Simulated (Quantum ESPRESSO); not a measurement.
**Core-hole calculation of the Gd L₃ edge in GdAl (Pm-3m)**

Aim: the near-edge shape at the Gd L₃ edge of GdAl (Pm-3m), and what the core hole does to it.

Main program and level: Quantum ESPRESSO 7.5; X-ray absorption near-edge structure, plane-wave PAW LDA, one-electron final states by a Lanczos continued fraction, without spin-orbit coupling.

**1. Set-up**

The structure is cubic, space group Pm-3m (No. 221). The conventional cell has a = 3.628 Å, b = 3.628 Å, c = 3.628 Å, α = 90.00°, β = 90.00°, γ = 90.00°. Gd has 8 Al at 3.14 Å nearest. Nearest to Al lie 8 Gd at 3.14 Å. Farther neighbours are not listed.

**2. Ground state of the crystal**

The ground state comes first: it tells whether the system has a gap, which decides how the excited electron is treated.

Contents of scf.in:

```
&control
   calculation='scf', prefix='x', pseudo_dir='../pp', outdir='tmp', tprnfor=.true.
/
&system
   ibrav=0, nat=2, ntyp=2, nbnd=11
   ecutwfc=40, ecutrho=260
   occupations='smearing', smearing='mv', degauss=0.015
/
&electrons
   conv_thr=2.0e-08, electron_maxstep=120
   mixing_beta=0.5
/
ATOMIC_SPECIES
Gd3 1.0 Gd.lda-spdn-kjpaw.UPF
Al 1.0 Al.lda-nl-kjpaw.UPF
CELL_PARAMETERS angstrom
  3.62796413 0.00000000 0.00000000
  0.00000000 3.62796413 0.00000000
  0.00000000 0.00000000 3.62796413
ATOMIC_POSITIONS crystal
Gd3  0.00000000 0.00000000 0.00000000
Al   0.50000000 0.50000000 0.50000000
K_POINTS automatic
7 7 7 0 0 0
```

Contents of Gd.lda-spdn-kjpaw.ld1.in:

```
&input
   title='Gd', zed=64., rel=1, iswitch=3, dft='PZ',
   config='[Xe] 4f7.0 5d1.0 6s1.5 6p0.5'
/
&inputp
   file_pseudopw='Gd.lda-spdn-kjpaw.UPF', author='',
   lpaw=.true.,
   pseudotype=3,
   lloc=-1,
   rcloc=2.0,
   which_augfun='PSQ',
   rmatch_augfun_nc=.true.,
   nlcc=.true.,
   new_core_ps=.true.,
   rcore=1.1,
   tm=.true.,
   lgipaw_reconstruction=.true., use_paw_as_gipaw=.true.
/
6
5S  1  0  2.00  0.00  1.30  1.70  0.0
6S  2  0  1.50  0.00  1.30  1.70  0.0
5P  2  1  6.00  0.00  1.30  1.80  0.0
6P  3  1  0.50  0.00  1.30  1.80  0.0
5D  3  2  1.00  0.00  1.30  2.00  0.0
5D  3  2  0.00  2.00  1.30  2.00  0.0
```

Contents of Al.lda-nl-kjpaw.ld1.in:

```
&input
   title='Al', zed=13., rel=1, iswitch=3, dft='PZ',
   config='[Ne] 3s2 3p1 3d-1'
/
&inputp
   file_pseudopw='Al.lda-nl-kjpaw.UPF', author='',
   lpaw=.true.,
   pseudotype=3,
   lloc=2,
   which_augfun='PSQ',
   rmatch_augfun_nc=.true.,
   nlcc=.true.,
   new_core_ps=.true.,
   rcore=1.8,
   tm=.true.,
   lgipaw_reconstruction=.true., use_paw_as_gipaw=.true.
/
5
3S  1  0  2.00  0.00  1.50  1.90  0.0
3S  1  0  0.00  6.00  1.50  1.90  0.0
3P  2  1  1.00  0.00  1.50  1.90  0.0
3P  2  1  0.00  3.50  1.50  1.90  0.0
3D  3  2  0.00  1.00  1.90  1.90  0.0
```

Command:

```sh
> OMP_NUM_THREADS=1 mpirun --oversubscribe --bind-to none -np 4 pw.x -nk 4 -in scf.in > scf.out
```

What it wrote:

```text
     [... banner and references ...]
using ibrav=0 with symmetry is DISCOURAGED, use correct ibrav instead

     G-vector sticks info
     --------------------

     Using Slab Decomposition

     bravais-lattice index     =            0
     lattice parameter (alat)  =       6.8559  a.u.
     unit-cell volume          =     322.2445 (a.u.)^3
     number of atoms/cell      =            2
     number of atomic types    =            2
     number of electrons       =        14.00
     number of Kohn-Sham states=           11
     kinetic-energy cutoff     =      40.0000  Ry
     charge density cutoff     =     260.0000  Ry
     scf convergence threshold =      2.0E-08
     mixing beta               =       0.5000
     number of iterations used =            8  plain     mixing
     Exchange-correlation= SLA  PZ   NOGX NOGC
                           (   1   1   0   0   0   0   0)

     celldm(1)=   6.855859  celldm(2)=   0.000000  celldm(3)=   0.000000
     celldm(4)=   0.000000  celldm(5)=   0.000000  celldm(6)=   0.000000

     crystal axes: (cart. coord. in units of alat)
               a(1) = (   1.000000   0.000000   0.000000 )
               a(2) = (   0.000000   1.000000   0.000000 )
               a(3) = (   0.000000   0.000000   1.000000 )

     reciprocal axes: (cart. coord. in units 2 pi/alat)
               b(1) = (  1.000000  0.000000  0.000000 )
               b(2) = (  0.000000  1.000000  0.000000 )
               b(3) = (  0.000000  0.000000  1.000000 )

     PseudoPot. #1 for Gd:     Pseudo is Projector augmented-wave + core cor, Zval = 11.0

     PseudoPot. #2 for Al:     Pseudo is Projector augmented-wave + core cor, Zval =  3.0

     atomic species   valence    mass     pseudopotential
     Gd3              11.00     1.00000     Gd( 1.00)
     Al                3.00     1.00000     Al( 1.00)

     48 Sym. Ops., with inversion, found

   Cartesian axes

     site n.     atom                  positions (alat units)
         1        Gd3    tau(   1) = (   0.0000000   0.0000000   0.0000000  )
         2        Al     tau(   2) = (   0.5000000   0.5000000   0.5000000  )

     number of k points=    20  Marzari-Vanderbilt smearing, width (Ry)=  0.0150
                       cart. coord. in units 2pi/alat
        k(    1) = (   0.0000000   0.0000000   0.0000000), wk =   0.0058309
        k(    2) = (   0.0000000   0.0000000   0.1428571), wk =   0.0349854
        k(    3) = (   0.0000000   0.0000000   0.2857143), wk =   0.0349854
        k(    4) = (   0.0000000   0.0000000   0.4285714), wk =   0.0349854
        k(    5) = (   0.0000000   0.1428571   0.1428571), wk =   0.0699708
[...]
k(   18) = (   0.2857143   0.2857143   0.4285714), wk =   0.1399417
        k(   19) = (   0.2857143   0.4285714   0.4285714), wk =   0.1399417
        k(   20) = (   0.4285714   0.4285714   0.4285714), wk =   0.0466472

     Dense  grid:    22887 G-vectors     FFT dimensions: (  36,  36,  36)

     Smooth grid:    11067 G-vectors     FFT dimensions: (  27,  27,  27)

     Initial potential from superposition of free atoms

     starting charge      13.9774, renormalised to      14.0000
     Starting wfcs are   17 randomized atomic wfcs
     Checking if some PAW data can be deallocated...

     per-process dynamical memory:    25.5 Mb

     Self-consistent Calculation

     iteration #  1     ecut=    40.00 Ry     beta= 0.50
     Davidson diagonalization with overlap
     ethr =  1.00E-02,  avg # of iterations =  2.2

     Threshold (ethr) on eigenvalues was too large:
     Diagonalizing with lowered threshold

     Davidson diagonalization with overlap
     ethr =  7.21E-05,  avg # of iterations =  4.2

     total energy              =    -579.56245275 Ry
     estimated scf accuracy    <       0.01271538 Ry

     iteration #  2     ecut=    40.00 Ry     beta= 0.50
     Davidson diagonalization with overlap
     ethr =  9.08E-05,  avg # of iterations =  1.4

     total energy              =    -579.56243467 Ry
     estimated scf accuracy    <       0.00188322 Ry

     iteration #  3     ecut=    40.00 Ry     beta= 0.50
     Davidson diagonalization with overlap
     ethr =  1.35E-05,  avg # of iterations =  2.2

     total energy              =    -579.56258439 Ry
     estimated scf accuracy    <       0.00006974 Ry

     iteration #  4     ecut=    40.00 Ry     beta= 0.50
     Davidson diagonalization with overlap
     ethr =  4.98E-07,  avg # of iterations =  3.8

     total energy              =    -579.56259842 Ry
     estimated scf accuracy    <       0.00000248 Ry

     iteration #  5     ecut=    40.00 Ry     beta= 0.50
     Davidson diagonalization with overlap
     ethr =  1.77E-08,  avg # of iterations =  3.5

     total energy              =    -579.56259939 Ry
     estimated scf accuracy    <       0.00000013 Ry

     iteration #  6     ecut=    40.00 Ry     beta= 0.50
     Davidson diagonalization with overlap
     ethr =  9.60E-10,  avg # of iterations =  2.8

     total energy              =    -579.56259941 Ry
     estimated scf accuracy    <       0.00000006 Ry

     iteration #  7     ecut=    40.00 Ry     beta= 0.50
     Davidson diagonalization with overlap
     ethr =  4.16E-10,  avg # of iterations =  2.0

     End of self-consistent calculation

          k = 0.0000 0.0000 0.0000 (  1357 PWs)   bands (ev):

   -34.5705 -12.0726 -12.0726 -12.0726   1.9614   8.7082   8.7082  12.8275
    12.8277  12.8277  13.5597

          k = 0.0000 0.0000 0.1429 (  1362 PWs)   bands (ev):

   -34.5664 -12.1558 -12.0651 -12.0651   2.2625   8.5740   8.8591  11.8563
    11.8563  12.3673  13.6465

          k = 0.0000 0.0000 0.2857 (  1370 PWs)   bands (ev):

   -34.5571 -12.3369 -12.0482 -12.0482   3.0988   7.5726   9.2564  10.8782
    10.8782  12.8883  13.8574

          k = 0.0000 0.0000 0.4286 (  1394 PWs)   bands (ev):

   -34.5497 -12.4767 -12.0347 -12.0347   4.3061   6.0210   9.6686  10.3411
    10.3411  14.0458  14.7466

          k = 0.0000 0.1429 0.1429 (  1370 PWs)   bands (ev):

   -34.5623 -12.1529 -12.1415 -12.0577   2.5482   8.7270   8.7448  10.8511
    11.6424  13.0713  13.1494

[...]
k = 0.2857 0.2857 0.4286 (  1378 PWs)   bands (ev):

   -34.5239 -12.3984 -12.2560 -12.2442   5.0489   7.4678   7.7800  10.4910
    11.4011  11.6473  12.6842

          k = 0.2857 0.4286 0.4286 (  1382 PWs)   bands (ev):

   -34.5168 -12.3789 -12.3761 -12.2327   5.3687   7.3896   7.4788  10.3316
    11.0112  12.5979  12.7078

          k = 0.4286 0.4286 0.4286 (  1379 PWs)   bands (ev):

   -34.5097 -12.3602 -12.3567 -12.3567   6.1071   7.0116   7.0116   8.8861
    12.7566  13.1233  13.1233

     the Fermi energy is     9.5841 ev

!    total energy              =    -579.56259942 Ry
     total all-electron energy =    -23011.415321 Ry
     estimated scf accuracy    <          5.0E-10 Ry
     smearing contrib. (-TS)   =      -0.00055478 Ry
     internal energy E=F+TS    =    -579.56204464 Ry

     The total energy is F=E-TS. E is the sum of the following terms:
     one-electron contribution =     -13.06513561 Ry
     hartree contribution      =      12.55341086 Ry
     xc contribution           =     -65.09436657 Ry
     ewald contribution        =     -61.52058717 Ry
     one-center paw contrib.   =    -452.43536615 Ry

     convergence has been achieved in   7 iterations

     Forces acting on atoms (cartesian axes, Ry/au):

     atom    1 type  1   force =     0.00000000    0.00000000    0.00000000
     atom    2 type  2   force =     0.00000000    0.00000000    0.00000000

     Total force =     0.000000     Total SCF correction =     0.000000

     XML data file, charge density, pseudopotentials, collected wavefunctions

=------------------------------------------------------------------------------=
   JOB DONE.
=------------------------------------------------------------------------------=
```

Elapsed: 2.7 s, on 4 MPI ranks of Intel Xeon 6975P-C (Granite Rapids), shared host; peak memory 0.08 GiB; 9.8 s of CPU time.

Absorbing atoms carry a label of their own (element plus a letter or digit), as the spectrum program needs them as separate species.

On this mesh the highest filled and lowest empty levels lie 0.33 eV apart, but the smearing tails reach them, so the set-up went on as for a metal, with the excited electron kept in a neutral cell.

**3. Spectrum without a core hole, Gd atom 1**

Without a hole the spectrum is the empty density of states of the right symmetry on the absorber, weighted by matrix elements. It needs only the small cell and serves as the baseline.

The absorber has 8 Al at 3.14 Å and 6 Gd at 3.63 Å (cube and octahedron, as in bcc, site symmetry m-3m).

Contents of xspectra.in:

```
&input_xspectra
   calculation='xanes_dipole', edge='L3'
   prefix='x', outdir='tmp', xiabs=1, xe0=9.5841
   xonly_plot=.false., x_save_file='xanes.sav'
   xniter=3000, xcheck_conv=20, xerror=0.005
   xcoordcrys=.false., xepsilon(1)=1, xepsilon(2)=0, xepsilon(3)=0
/
&plot
   xnepoint=501, xemin=-10, xemax=70, terminator=.true., cut_occ_states=.true.
   xgamma=0.4
/
&pseudos
   filecore='../Gd.wfc'
/
&cut_occ
   cut_desmooth=0.1, cut_stepl=0.05, cut_stepu=0.05, cut_ierror=1e-5
/
7 7 7 0 0 0
```

Command:

```sh
> OMP_NUM_THREADS=1 mpirun --oversubscribe --bind-to none -np 4 xspectra.x -nk 4 -in xspectra.in > xspectra.out
```

What it wrote:

```text
     [... banner and references ...]
Reading input_file

     calculation: xanes_dipole

     xepsilon  [cartesian coordinates]:   1.000000   0.000000   0.000000

     xonly_plot: FALSE
        => complete calculation: Lanczos + spectrum plot

     filecore (core-wavefunction file): ../Gd.wfc

     main plot parameters:
        cut_occ_states: TRUE
        gamma_mode:  constant
        -> using xgamma [eV]:  0.40
        xemin [eV]: -10.00
        xemax [eV]:  70.00
        xnepoint:  501
        xe0 [eV]:   9.584100 (energy zero read in input file)

[...]
Results of STEP 1 successfully written in x_save_file
     x_save_file name:
     ->  xanes.sav
     x_save_file version:  2

     ... End STEP 1 ...

     ... Begin STEP 2 ...

     The spectrum is calculated using the following parameters:
        xe0 [eV]:    9.5841
        the occupied states are elimintate from the spectrum
        xemin [eV]: -10.00
        xemax [eV]:  70.00
        xnepoint:  501
        constant broadening parameter [eV]:    0.400
        Core level energy [eV]:  -7243.
         (from electron binding energy of neutral atoms in X-ray data booklet)

     Cross-section successfully written in xanes.dat

     ... End STEP 2 ...

                                END JOB XSpectra
```

Run time: 37 s. Hardware: 4 MPI ranks; peak memory 0.08 GiB.

The core hole lives too briefly for so narrow a line (tabulated full width 4.0 eV). The run keeps xgamma small, and the tables are broadened afterwards: Lorentzian half width 2 eV (not a setting of the program: the run's 0.4 eV curve was folded afterwards with a further Lorentzian).

The Gd L₃ spectrum, Gd atom 1, no core hole (energy from the energy zero of the input (xe0, at the border of filled and empty states); intensity scaled to a mean of 1 over the first 20 eV; folded afterwards to Lorentzian half width 2 eV; the points at xe0, where the cut of filled states can leave a spike, are interpolated):

| E (eV) | intensity |
| --- | --- |
| -2.0 | 0.33 |
| -1.5 | 0.40 |
| -1.0 | 0.48 |
| -0.5 | 0.59 |
| 0.0 | 0.71 |
| 0.5 | 0.83 |
| 1.0 | 0.94 |
| 1.5 | 1.03 |
| 2.0 | 1.09 |
| 2.5 | 1.13 |
| 3.0 | 1.17 |
| 3.5 | 1.20 |
| 4.0 | 1.24 |
| 4.5 | 1.30 |
| 5.0 | 1.36 |
| 5.5 | 1.41 |
| 6.0 | 1.44 |
| 6.5 | 1.43 |
| 7.0 | 1.39 |
| 7.5 | 1.34 |
| 8.0 | 1.29 |
| 8.5 | 1.23 |
| 9.0 | 1.18 |
| 9.5 | 1.12 |
| 10.0 | 1.05 |
| 10.5 | 0.99 |
| 11.0 | 0.92 |
| 11.5 | 0.87 |
| 12.0 | 0.83 |
| 12.5 | 0.81 |
| 13.0 | 0.80 |
| 13.5 | 0.79 |
| 14.0 | 0.79 |
| 14.5 | 0.78 |
| 15.0 | 0.77 |
| 15.5 | 0.76 |
| 16.0 | 0.75 |
| 16.5 | 0.75 |
| 17.0 | 0.75 |
| 17.5 | 0.76 |
| 18.0 | 0.76 |
| 18.5 | 0.76 |
| 19.0 | 0.74 |
| 19.5 | 0.73 |
| 20.0 | 0.71 |
| 20.5 | 0.70 |
| 21.0 | 0.70 |
| 21.5 | 0.70 |
| 22.0 | 0.71 |
| 22.5 | 0.72 |
| 23.0 | 0.72 |
| 23.5 | 0.72 |
| 24.0 | 0.72 |
| 24.5 | 0.71 |
| 25.0 | 0.71 |
| 25.5 | 0.71 |
| 26.0 | 0.72 |
| 26.5 | 0.72 |
| 27.0 | 0.72 |
| 27.5 | 0.72 |
| 28.0 | 0.71 |
| 28.5 | 0.72 |
| 29.0 | 0.73 |
| 29.5 | 0.75 |
| 30.0 | 0.78 |
| 30.5 | 0.81 |
| 31.0 | 0.83 |
| 31.5 | 0.85 |
| 32.0 | 0.86 |

Main maxima below 30 eV (height): 6.2 eV (1.44). At an L edge the dipole rule selects empty d (and weakly s) states on the absorber, and the strong line at the onset measures the empty part of its d band.

**4. Supercell without a hole, the energy reference**

The photon energy needs a difference of total energies, so the cell and mesh of the coming hole run are first run without a hole.

Contents of scf.in:

```
&control
   calculation='scf', prefix='x', pseudo_dir='../pp', outdir='tmp', tprnfor=.true.
/
&system
   ibrav=0, nat=8, ntyp=2, nbnd=34
   ecutwfc=40, ecutrho=260
   occupations='smearing', smearing='mv', degauss=0.015
/
&electrons
   conv_thr=8.0e-08, electron_maxstep=120
   mixing_beta=0.5
/
ATOMIC_SPECIES
Gd 1.0 Gd.lda-spdn-kjpaw.UPF
Al 1.0 Al.lda-nl-kjpaw.UPF
CELL_PARAMETERS angstrom
  3.62796413 3.62796413 3.62796413
  -3.62796413 3.62796413 -3.62796413
  -3.62796413 -3.62796413 3.62796413
ATOMIC_POSITIONS crystal
Gd   0.00000000 0.00000000 0.00000000
Gd   0.00000000 0.50000000 0.50000000
Gd   0.50000000 0.00000000 0.50000000
Gd   0.50000000 0.50000000 0.00000000
Al   0.50000000 0.00000000 0.00000000
Al   0.50000000 0.50000000 0.50000000
Al   0.00000000 0.00000000 0.50000000
Al   0.00000000 0.50000000 0.00000000
K_POINTS automatic
5 5 5 0 0 0
```

Command:

```sh
> OMP_NUM_THREADS=1 mpirun --oversubscribe --bind-to none -np 4 pw.x -nk 4 -in scf.in > scf.out
```

What it wrote:

```text
     [... banner and references ...]
[banner, memory and clock lines left out]
Found identity + (  0.0000 -0.5000 -0.5000) symmetry
     This is a supercell, fractional translations are disabled
     using ibrav=0 with symmetry is DISCOURAGED, use correct ibrav instead

     G-vector sticks info

     bravais-lattice index     =            0
     lattice parameter (alat)  =      11.8747  a.u.
     unit-cell volume          =    1288.9781 (a.u.)^3
[...]
atom    1 type  1   force =     0.00000000    0.00000000   -0.00000000
     atom    2 type  1   force =    -0.00000000    0.00000000    0.00000000
     atom    3 type  1   force =    -0.00000000    0.00000000    0.00000000
[...]
atom    7 type  2   force =    -0.00000000    0.00000000    0.00000000
     atom    8 type  2   force =    -0.00000000    0.00000000    0.00000000

     Total force =     0.000000     Total SCF correction =     0.000000

     XML data file, charge density, pseudopotentials, collected wavefunctions
[key lines of the parts left out:]
!    total energy              =   -2318.24966728 Ry
the Fermi energy is     9.5418 ev
convergence has been achieved in   9 iterations
```

The job ended after 12 s (4 MPI ranks; peak memory 0.19 GiB).

Reference energy: -1252345.011 eV with the cores included.

(Continued in part 2 of 3.)

[Banner, clock and machine lines of the logs are left out without a mark of their own.]

[Logs are printed without paths, hosts, clocks, repeated set-up lines and the standing remarks that a program may print on its own settings, such as how far it seeks lower states.]

[Hosts, paths, dates, database ids (printed as entryN), source tags and the programs' standing remarks are cut or masked in the printed files.]

[Lists of maxima count a maximum above −3 eV only where it reaches 4 % of the highest in the window and stands out from its surroundings by 2 % of it (1.5 % where it reaches 55 %); shoulders and weaker maxima are passed over, and of the rest the first, up to two pre-edge ones and the few strongest are named.]
